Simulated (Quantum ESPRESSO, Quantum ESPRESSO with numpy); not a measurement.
Records of electronic-structure calculations.

```
Band extrema and thermoelectric coefficients of AlGaN2 (ordered alloy, x = 0.5, 
1.0
     3.14271    0.00000    0.00000
     0.00000    3.14271    0.00000
     0.00000    0.00000    4.42337
Ga Al N
1 1 2
Direct
  0.00000 0.00000 0.00000
  0.50000 0.50000 0.50000
  0.00000 0.50000 0.73955
  0.50000 0.00000 0.26045
# method: DFT PBEsol, scalar-relativistic, plane waves, GBRV ultrasoft pseudopotentials
# program: Quantum ESPRESSO 7.5 and Quantum ESPRESSO with numpy post-processing
# settings of one run: cutoff 45 Ry, 6×6×4 k-mesh, fixed occupations, SCF threshold 1.00e-11 Ry
# cost: 6 runs, 80 s in all on 4 MPI ranks of Arm Neoverse V2, shared host (the runs of this entry)
# notes: The structure was built from a prototype and need not be the compound’s stable phase. At 300 K and 1e18 cm⁻³ the holes give a Lorenz number of 2.22e-8 V²/K², against 1.86e-8 for one parabolic band: non-parabolic or further bands raise it, and so does an edge that the interpolation resolves poorly, so the value is rough. Semilocal functionals usually give gaps that are too small, and light masses that are too light along with them. Spin–orbit coupling is left out, which can shift and split bands of the heavier elements.
# gap: 2.780 eV, direct
# valence-band maximum: Γ
# conduction-band minimum: Γ
# electron masses (mₑ): 0.225, 0.225, 0.311
# hole masses along [100], from the top branch down (mₑ): 8.75, 0.201
# hole masses along [001], from the top branch down (mₑ): 1.11, 1.11
# Seebeck coefficient at 300 K, p-type 1e19 cm⁻³ (x, y, z): 434, 434, 415 µV/K
```

[Launcher and loader lines and one remark on files are left out of these logs.]

[Logs are printed without paths, hosts, clocks, repeated set-up lines and the standing remarks that a program may print on its own settings, such as how far it seeks lower states.]

[Hosts, paths, dates, database ids (printed as entryN), source tags and the programs' standing remarks are cut or masked in the printed files.]
